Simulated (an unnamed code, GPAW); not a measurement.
# Work function of a 11-layer slab of Ir(110) at several levels

Aim: the work function of both faces of a 11-layer slab of Ir(110), and its spread over functionals and bases.

Main program and level: GPAW 26.7.0 and the unnamed code; unnamed-code plane waves; slab in vacuum with a dipole correction, relaxation, in the first sound run; inputs show where later runs differ.

Most raw output is cut from this account.

### Step 1. The structure

The cell holds 11 atoms: 11 Ir. Its edges and angles: a = 3.840 Å, b = 2.715 Å, c = 31.576 Å, α = 90.0°, β = 90.0°, γ = 90.0°. Vacuum lies along c.

### Step 2. Relaxation

The atoms are relaxed first, since the surface dipole, and with it the work function, follows the positions of the outer layers. The lowest 5 atoms are held at bulk positions and keep their forces.

Input file input.yaml:

```yaml
crystal:
  lattice:
    - [3.84, 0.0, 0.0]
    - [0.0, 2.7152900398, 0.0]
    - [0.0, 0.0, 31.5764501988]
  atoms:
    - { symbol: Ir, position: [0.0, 0.0, 0.2850225387] }
    - { symbol: Ir, position: [0.5, 0.5, 0.328018031] }
    - { symbol: Ir, position: [0.0, 0.0, 0.3710135232] }
    - { symbol: Ir, position: [0.5, 0.5, 0.4140090155] }
    - { symbol: Ir, position: [0.0, 0.0, 0.4570045077] }
    - { symbol: Ir, position: [0.5, 0.5, 0.5] }
    - { symbol: Ir, position: [0.0, 0.0, 0.5429954923] }
    - { symbol: Ir, position: [0.5, 0.5, 0.5859909845] }
    - { symbol: Ir, position: [0.0, 0.0, 0.6289864768] }
    - { symbol: Ir, position: [0.5, 0.5, 0.671981969] }
    - { symbol: Ir, position: [0.0, 0.0, 0.7149774613] }
kpoints:
  mp_grid: { grid: [8, 12, 1] }
hamiltonian:
  xc: pbe
scf:
  occupations: { method: fermi_dirac, width: 0.1 }
efield:
  axis: 3
  dipole_correction: true
  ramp_width: 0.05
relax:
  f_tol: 0.02
  max_steps: 60
  constraints: [{ sites: [0, 1, 2, 3, 4] }]
output:
  write_potential: true
  write_density: true
  volumetric_format: npy
```

Run with:

```
> dft run input.yaml --threads 4 --pin off --max-ram 8192MiB --backend cpu --events-out ev --progress --plain --runs-dir out
```

Run time: 6.4 min. Hardware: 4 threads of Arm Neoverse N1, shared host; peak memory 1.5 GiB.

The steps of the relaxation:

```csv
step,energy less that of the first step (eV),largest force component (eV/Å)
1,0.0000,1.2140
2,0.0072,1.9657
3,-0.1103,0.1668
4,-0.1146,0.2659
5,-0.1184,0.0107
6,-0.1184,0.0106
```

Relaxation step 2 was tried and not accepted.

Forces are held to the 4 operations that the run works with; a distortion that breaks them can't arise in this run.

The atoms that moved most (Å):

```csv
atom,dx,dy,dz,length
Ir10,0.000,0.000,0.152,0.152
Ir7,0.000,0.000,0.064,0.064
Ir9,0.000,0.000,0.062,0.062
Ir8,0.000,0.000,0.044,0.044
Ir6,0.000,0.000,0.026,0.026
Ir11,0.000,0.000,-0.013,0.013
```

The relaxed structure:

```
Ir
1.0
     3.84000    0.00000    0.00000
     0.00000    2.71529    0.00000
     0.00000    0.00000   31.57645
Ir
11
Direct
  0.00000 0.00000 0.28502
  0.50000 0.50000 0.32802
  0.00000 0.00000 0.37101
  0.50000 0.50000 0.41401
  0.00000 0.00000 0.45700
  0.50000 0.50000 0.50083
  0.00000 0.00000 0.54502
  0.50000 0.50000 0.58739
  0.00000 0.00000 0.63097
  0.50000 0.50000 0.67679
  0.00000 0.00000 0.71457
```

Numbers from this step:

| Quantity | Value |
| --- | --- |
| free energy | -131284.7202 eV |
| smearing term TS | 0.4166 eV |
| symmetry operations | 4 |
| upper work function | 4.925 eV |
| lower work function | 5.017 eV |
| dipole along the normal | 0.005313 e·Å |
| dipole field | 0.002920 V/Å |
| vacuum level above | 14.47 eV |
| vacuum level below | 14.57 eV |

The electrostatic potential energy of an electron (with the applied field's), less the Fermi level, planar mean oscillates, so the rows of the table below give means over windows of 1.32 Å about each position, cut where the curve ends. Its maxima inside the range that stand out by 2 % of the span (Å: eV): 9.6: -11.4, 11.1: -12.1, 12.4: -12.1, 13.7: -12.1, 15.1: -11.6, 16.5: -11.3, 17.8: -12.5, 19.3: -11.7, 20.6: -10.3. Its minima: 9.1: -13.8, 10.4: -15.0, 11.7: -15.1, 13.0: -15.0, 14.5: -15.0, 15.8: -14.9, 17.3: -15.0, 18.6: -15.0, 19.9: -14.7, 21.5: -15.5.

Electrostatic potential energy of an electron (with the applied field's), less the Fermi level, planar mean against z; means over each step:

z (Å), electrostatic potential energy of an electron (with the applied field's), less the Fermi level, planar mean (eV) and a bar from the least value:
```
     0.66        5.0 ##############################
     1.98        5.0 ##############################
     3.30        5.0 ##############################
     4.62        5.0 ##############################
     5.94        5.0 ##############################
     7.26        4.3 #############################
     8.58       -7.5 ###########
     9.90      -13.1 ###
    11.22      -13.5 ##
    12.54      -13.5 ##
    13.86      -13.5 ##
    15.18      -13.1 ###
    16.50      -13.0 ###
    17.82      -13.7 ##
    19.14      -13.2 ###
    20.46      -12.4 ####
    21.78      -15.0 
    23.10       -6.4 #############
    24.42        4.4 #############################
    25.74        4.9 ##############################
    27.06        4.9 ##############################
    28.38        4.9 ##############################
    29.70        4.9 ##############################
    31.02        4.9 ##############################
```

The valence density, planar mean oscillates, so the rows of the table below give means over windows of 1 Å about each position, cut where the curve ends. Its maxima inside the range that stand out by 2 % of the span (Å: e/Å³): 9.1: 1.41, 10.4: 1.47, 11.7: 1.47, 13.0: 1.46, 14.5: 1.46, 15.8: 1.46, 17.3: 1.47, 18.6: 1.47, 19.9: 1.45, 21.3: 1.49, 22.5: 1.45. Its minima: 9.6: 0.893, 11.0: 0.901, 12.4: 0.884, 13.7: 0.881, 15.1: 0.861, 16.5: 0.827, 17.8: 0.919, 19.3: 0.868, 20.6: 0.765, 21.9: 1.16.

Table of valence density, planar mean by z; means over each step:

```csv
z (Å),"valence density, planar mean (e/Å³)"
5,6.3e-5
6,8.6e-4
7,0.0122
8,0.236
9,1.22
10,1.19
11,1.12
12,1.22
13,1.28
14,1.16
15,1.10
16,1.24
17,1.23
18,1.15
19,1.14
20,1.26
21,1.14
22,1.31
23,0.869
24,0.0601
25,0.00373
26,2.6e-4
27,1.9e-5
```

The relaxation lowered the energy of the cell by 0.118 eV.

### Step 3. Plane waves, PBE

With the geometry fixed, the planar mean of the potential gives the vacuum level on each side.

This step: GPAW, PAW setups; slab in vacuum (GPAW 26.7.0).

Input file run.py:

```python
import json
import numpy as np
from ase import Atoms
from gpaw import GPAW, PW

slab = Atoms(
    ['Ir', 'Ir', 'Ir', 'Ir', 'Ir', 'Ir', 'Ir', 'Ir', 'Ir', 'Ir', 'Ir'],
    positions=[
        [0.00000, 0.00000, 9.00000],
        [1.92000, 1.35765, 10.35765],
        [0.00000, 0.00000, 11.71529],
        [1.92000, 1.35765, 13.07294],
        [0.00000, 0.00000, 14.43058],
        [1.92000, 1.35765, 15.81445],
        [0.00000, 0.00000, 17.20994],
        [1.92000, 1.35765, 18.54780],
        [0.00000, 0.00000, 19.92365],
        [1.92000, 1.35765, 21.37071],
        [-0.00000, -0.00000, 22.56359]],
    cell=[[3.84, 0.0, 0.0], [0.0, 2.71529, 0.0], [0.0, 0.0, 31.57645]],
    pbc=[True, True, False])

slab.calc = GPAW(mode=PW(400), xc='PBE', kpts={'size': (8, 12, 1), 'gamma': True},
                 occupations={'name': 'fermi-dirac', 'width': 0.1}, nbands='160%',
                 convergence={'density': 1e-05}, maxiter=200,
                 poissonsolver={'dipolelayer': 'xy'},
                 symmetry={'tolerance': 1e-3}, txt='slab.txt')
result = {}
energy = slab.get_potential_energy()
fermi = slab.calc.get_fermi_level()
v = slab.calc.get_electrostatic_potential().mean((0, 1)) - fermi
n = slab.calc.get_pseudo_density().mean((0, 1))
L = slab.cell[2, 2]
z = np.arange(len(v)) * L / len(v)
low, high = slab.positions[:, 2].min(), slab.positions[:, 2].max()
below, above = np.interp([low - 6.8, high + 6.8], z, v)
slopes = [np.interp(x, z, np.gradient(v, z)) for x in (low - 6.8, high + 6.8)]
eps = np.array([[slab.calc.get_eigenvalues(k, s) for k in range(len(slab.calc.get_ibz_k_points()))]
                for s in range(slab.calc.get_number_of_spins())]) - fermi
top, bottom = eps[eps < 0].max(), eps[eps > 0].min()
dipole = slab.get_dipole_moment()[2]
print(f'energy {energy:.4f} eV, Fermi level {fermi:.4f} eV, dipole {dipole:.5f} e A')
print(f'potential 6.8 A off the faces, from the Fermi level: lower {below:.4f} eV, upper {above:.4f} eV')
print(f'slope of the potential there: lower {slopes[0]:.5f}, upper {slopes[1]:.5f} eV/A')
print(f'nearest levels on the mesh: {top:.4f} and {bottom:.4f} eV')
print('magnetic moment', round(slab.get_magnetic_moment(), 3))
result.update(energy=energy, fermi=fermi, dipole=dipole, below=below, above=above, slopes=slopes, edges=[top, bottom],
              z=z.tolist(), v=v.tolist(), n=n.tolist(), positions=slab.positions.tolist(),
              forces=slab.get_forces(apply_constraint=False).tolist(), moments=slab.get_magnetic_moments().tolist())
json.dump(result, open('result.json', 'w'))
```

Run with:

```
> OMP_NUM_THREADS=1 OPENBLAS_NUM_THREADS=1 python run.py
```

Numbers from this step:

```yaml
dipole_along_the_normal: 0.005232 e·Å
levels_nearest_the_fermi_level_on_the_mesh: -0.01784, 0.001995 eV from the Fermi level
upper_work_function: 4.918 eV
lower_work_function: 5.008 eV
```

The electrostatic potential energy of an electron (without an applied field's), less the Fermi level, planar mean oscillates, so the rows of the table below give means over windows of 1.4 Å about each position, cut where the curve ends. Its maxima inside the range that stand out by 2 % of the span (Å: eV): 9.7: -10.2, 11.1: -10.8, 12.4: -10.9, 13.7: -10.8, 15.1: -10.3, 16.5: -10.1, 17.8: -11.3, 19.2: -10.4, 20.6: -9.11, 22.0: -14.0. Its minima: 9.0: -17.7, 10.3: -18.8, 11.7: -19.1, 13.1: -19.0, 14.4: -18.9, 15.8: -18.9, 17.2: -19.0, 18.6: -19.0, 19.9: -18.6, 21.4: -19.4, 22.6: -18.5.

The electrostatic potential energy of an electron (without an applied field's), less the Fermi level, planar mean by z; means over each step:

```csv
z (Å),"electrostatic potential energy of an electron (without an applied field's), less the Fermi level, planar mean (eV)"
0.70,5.00
2.10,5.01
3.50,5.01
4.90,5.01
6.30,4.94
7.70,2.44
9.10,-12.9
10.50,-14.7
11.90,-14.8
13.30,-14.8
14.70,-14.6
16.10,-14.4
17.50,-15.0
18.90,-14.7
20.30,-13.8
21.70,-16.5
23.10,-7.40
24.50,4.46
25.90,4.91
27.30,4.92
28.70,4.92
30.10,4.92
```

The pseudo valence density, planar mean oscillates, so the rows of the table below give means over windows of 1 Å about each position, cut where the curve ends. Its maxima inside the range that stand out by 2 % of the span (Å: e/Å³): 9.0: 1.45, 10.3: 1.49, 11.8: 1.45, 13.1: 1.51, 14.4: 1.50, 15.9: 1.46, 17.2: 1.50, 18.5: 1.48, 20.0: 1.48, 21.5: 1.47, 22.6: 1.49. Its minima: 9.7: 0.691, 11.0: 0.702, 12.5: 0.696, 13.7: 0.685, 15.0: 0.682, 16.5: 0.655, 17.8: 0.710, 19.3: 0.692, 20.6: 0.616, 21.9: 0.867.

The pseudo valence density, planar mean by z; means over each step:

```csv
z (Å),"pseudo valence density, planar mean (e/Å³)"
5,6.6e-5
6,8.8e-4
7,0.0123
8,0.205
9,1.09
10,1.05
11,0.946
12,1.09
13,1.16
14,1.01
15,0.936
16,1.12
17,1.11
18,0.985
19,0.995
20,1.14
21,1.02
22,1.12
23,0.771
24,0.0616
25,0.00372
26,2.7e-4
27,2.0e-5
```

Force by atom:

```csv
atom,x (eV/Å),y (eV/Å),z (eV/Å),size
Ir1,0.00,0.00,1.26,1.26
Ir2,0.00,0.00,-1.20,1.20
Ir3,0.00,0.00,-0.44,0.44
Ir4,0.00,0.00,0.50,0.50
Ir5,0.00,0.00,-0.04,0.04
Ir6,0.00,0.00,0.00,0.00
Ir7,0.00,0.00,-0.01,0.01
Ir8,0.00,0.00,0.00,0.00
Ir9,0.00,0.00,-0.01,0.01
Ir10,0.00,0.00,-0.02,0.02
Ir11,0.00,0.00,-0.04,0.04
```

The potential is flat to 1.1e-4 eV/Å where it is read, so the vacuum is wide enough. The geometry is the other program's minimum; here the largest force on a free atom is 0.039 eV/Å.

### Step 4. Self-consistent run: xc = "vdW-DF2"

The same geometry under vdW-DF2, to see how far the functional moves the levels against the vacuum (the van der Waals functionals take revPBE setups).

run.py, as its differences from that of step 3:

```diff
@@ -22,3 +22,3 @@
 
-slab.calc = GPAW(mode=PW(400), xc='PBE', kpts={'size': (8, 12, 1), 'gamma': True},
+slab.calc = GPAW(mode=PW(400), xc='vdW-DF2', kpts={'size': (8, 12, 1), 'gamma': True},
                  occupations={'name': 'fermi-dirac', 'width': 0.1}, nbands='160%',
```

Numbers from this step:

| Property | Result |
| --- | --- |
| dipole along the normal | 0.005410 e·Å |
| levels nearest the Fermi level on the mesh | -0.01854, 0.009006 eV from the Fermi level |
| upper work function | 5.270 eV |
| lower work function | 5.362 eV |

The electrostatic potential energy of an electron (without an applied field's), less the Fermi level, planar mean oscillates, so the rows of the table below give means over windows of 1.4 Å about each position, cut where the curve ends. Its maxima inside the range that stand out by 2 % of the span (Å: eV): 9.7: -10.5, 11.1: -11.1, 12.4: -11.2, 13.7: -11.1, 15.1: -10.6, 16.5: -10.4, 17.8: -11.6, 19.2: -10.7, 20.6: -9.41, 22.0: -14.2. Its minima: 9.0: -17.9, 10.3: -19.1, 11.7: -19.3, 13.1: -19.3, 14.4: -19.2, 15.8: -19.1, 17.2: -19.2, 18.6: -19.3, 19.9: -18.9, 21.4: -19.7, 22.6: -18.7.

Electrostatic potential energy of an electron (without an applied field's), less the Fermi level, planar mean against z; means over each step:

z (Å), electrostatic potential energy of an electron (without an applied field's), less the Fermi level, planar mean (eV) and a bar from the least value:
```
     0.70        5.4 ##############################
     2.10        5.4 ##############################
     3.50        5.4 ##############################
     4.90        5.4 ##############################
     6.30        5.3 ##############################
     7.70        2.6 ##########################
     9.10      -13.1 #####
    10.50      -15.0 ##
    11.90      -15.1 ##
    13.30      -15.1 ##
    14.70      -14.9 ###
    16.10      -14.7 ###
    17.50      -15.3 ##
    18.90      -15.0 ##
    20.30      -14.1 ####
    21.70      -16.8 
    23.10       -7.5 #############
    24.50        4.7 #############################
    25.90        5.3 ##############################
    27.30        5.3 ##############################
    28.70        5.3 ##############################
    30.10        5.3 ##############################
```

The pseudo valence density, planar mean oscillates, so the rows of the table below give means over windows of 1 Å about each position, cut where the curve ends. Its maxima inside the range that stand out by 2 % of the span (Å: e/Å³): 9.0: 1.45, 10.3: 1.49, 11.8: 1.45, 13.1: 1.51, 14.4: 1.50, 15.9: 1.46, 17.2: 1.51, 18.5: 1.48, 20.0: 1.48, 21.5: 1.47, 22.6: 1.49. Its minima: 9.7: 0.691, 11.0: 0.702, 12.5: 0.696, 13.7: 0.685, 15.0: 0.682, 16.5: 0.655, 17.8: 0.710, 19.3: 0.692, 20.6: 0.617, 21.9: 0.867.

The pseudo valence density, planar mean by z; means over each step:

```csv
z (Å),"pseudo valence density, planar mean (e/Å³)"
5,9.7e-5
6,0.00116
7,0.0135
8,0.205
9,1.09
10,1.05
11,0.946
12,1.09
13,1.16
14,1.01
15,0.936
16,1.12
17,1.11
18,0.985
19,0.995
20,1.14
21,1.02
22,1.12
23,0.769
24,0.0626
25,0.00447
26,3.9e-4
27,3.2e-5
```

Force by atom:

```csv
atom,x (eV/Å),y (eV/Å),z (eV/Å),size
Ir1,0.00,0.00,-0.45,0.45
Ir2,0.00,0.00,-1.66,1.66
Ir3,0.00,0.00,-0.43,0.43
Ir4,0.00,0.00,0.52,0.52
Ir5,0.00,0.00,0.03,0.03
Ir6,0.00,0.00,-0.01,0.01
Ir7,0.00,0.00,-0.09,0.09
Ir8,0.00,0.00,0.07,0.07
Ir9,0.00,0.00,-0.04,0.04
Ir10,0.00,0.00,0.32,0.32
Ir11,0.00,0.00,1.76,1.76
```

The upper face's work function is 5.270 eV, against 4.918 eV in the first plane-wave PBE run at this geometry.

### Step 5. Self-consistent run: xc = "revPBE"

The same geometry under revPBE, to see how far the functional moves the levels against the vacuum.

run.py, as its differences from that of step 4:

```diff
@@ -22,3 +22,3 @@
 
-slab.calc = GPAW(mode=PW(400), xc='vdW-DF2', kpts={'size': (8, 12, 1), 'gamma': True},
+slab.calc = GPAW(mode=PW(400), xc='revPBE', kpts={'size': (8, 12, 1), 'gamma': True},
                  occupations={'name': 'fermi-dirac', 'width': 0.1}, nbands='160%',
```

Numbers from this step:

```yaml
dipole_along_the_normal: 0.005151 e·Å
levels_nearest_the_fermi_level_on_the_mesh: -4.89e-4, 0.01073 eV from the Fermi level
upper_work_function: 4.778 eV
lower_work_function: 4.866 eV
```

The electrostatic potential energy of an electron (without an applied field's), less the Fermi level, planar mean oscillates, so the rows of the table below give means over windows of 1.4 Å about each position, cut where the curve ends. Its maxima inside the range that stand out by 2 % of the span (Å: eV): 9.7: -10.2, 11.1: -10.9, 12.4: -11.0, 13.7: -10.9, 15.1: -10.4, 16.5: -10.2, 17.8: -11.4, 19.2: -10.5, 20.6: -9.16, 22.0: -14.0. Its minima: 9.0: -17.7, 10.3: -18.9, 11.7: -19.1, 13.1: -19.1, 14.4: -19.0, 15.8: -18.9, 17.2: -19.0, 18.6: -19.0, 19.9: -18.7, 21.4: -19.5, 22.6: -18.5.

Electrostatic potential energy of an electron (without an applied field's), less the Fermi level, planar mean against z; means over each step:

z (Å), electrostatic potential energy of an electron (without an applied field's), less the Fermi level, planar mean (eV) and a bar from the least value:
```
     0.70        4.9 ##############################
     2.10        4.9 ##############################
     3.50        4.9 ##############################
     4.90        4.9 ##############################
     6.30        4.8 ##############################
     7.70        2.3 ##########################
     9.10      -12.9 #####
    10.50      -14.7 ###
    11.90      -14.9 ##
    13.30      -14.9 ##
    14.70      -14.6 ###
    16.10      -14.5 ###
    17.50      -15.0 ##
    18.90      -14.7 ###
    20.30      -13.9 ####
    21.70      -16.5 
    23.10       -7.5 #############
    24.50        4.3 #############################
    25.90        4.8 ##############################
    27.30        4.8 ##############################
    28.70        4.8 ##############################
    30.10        4.8 ##############################
```

The upper face's work function is 4.778 eV, against 4.918 eV in the first plane-wave PBE run at this geometry.

### Step 6. Self-consistent run: xc = "RPBE"

The same geometry under RPBE, to see how far the functional moves the levels against the vacuum.

run.py, as its differences from that of step 5:

```diff
@@ -22,3 +22,3 @@
 
-slab.calc = GPAW(mode=PW(400), xc='revPBE', kpts={'size': (8, 12, 1), 'gamma': True},
+slab.calc = GPAW(mode=PW(400), xc='RPBE', kpts={'size': (8, 12, 1), 'gamma': True},
                  occupations={'name': 'fermi-dirac', 'width': 0.1}, nbands='160%',
```

Numbers from this step:

```
dipole along the normal                    : 0.005135 e·Å
levels nearest the Fermi level on the mesh : -0.001467, 0.01209 eV from the Fermi level
upper work function                        : 4.761 eV
lower work function                        : 4.849 eV
```

The electrostatic potential energy of an electron (without an applied field's), less the Fermi level, planar mean oscillates, so the rows of the table below give means over windows of 1.4 Å about each position, cut where the curve ends. Its maxima inside the range that stand out by 2 % of the span (Å: eV): 9.7: -10.3, 11.1: -10.9, 12.4: -11.0, 13.7: -10.9, 15.1: -10.4, 16.5: -10.2, 17.8: -11.4, 19.2: -10.5, 20.6: -9.18, 22.0: -14.1. Its minima: 9.0: -17.8, 10.3: -18.9, 11.7: -19.1, 13.1: -19.1, 14.4: -19.0, 15.8: -18.9, 17.2: -19.0, 18.6: -19.0, 19.9: -18.7, 21.4: -19.5, 22.6: -18.5.

Electrostatic potential energy of an electron (without an applied field's), less the Fermi level, planar mean against z; means over each step:

```csv
z (Å),"electrostatic potential energy of an electron (without an applied field's), less the Fermi level, planar mean (eV)"
0.70,4.84
2.10,4.85
3.50,4.85
4.90,4.85
6.30,4.78
7.70,2.30
9.10,-12.9
10.50,-14.7
11.90,-14.9
13.30,-14.9
14.70,-14.6
16.10,-14.5
17.50,-15.0
18.90,-14.7
20.30,-13.9
21.70,-16.6
23.10,-7.49
24.50,4.30
25.90,4.75
27.30,4.76
28.70,4.76
30.10,4.76
```

The upper face's work function is 4.761 eV, against 4.918 eV in the first plane-wave PBE run at this geometry.

(Part 1 of 2 ends here.)

[Logs are printed without paths, hosts, clocks, repeated set-up lines and the standing remarks that a program may print on its own settings, such as how far it seeks lower states.]

[Hosts, paths, dates, database ids (printed as entryN), source tags and the programs' standing remarks are cut or masked in the printed files.]
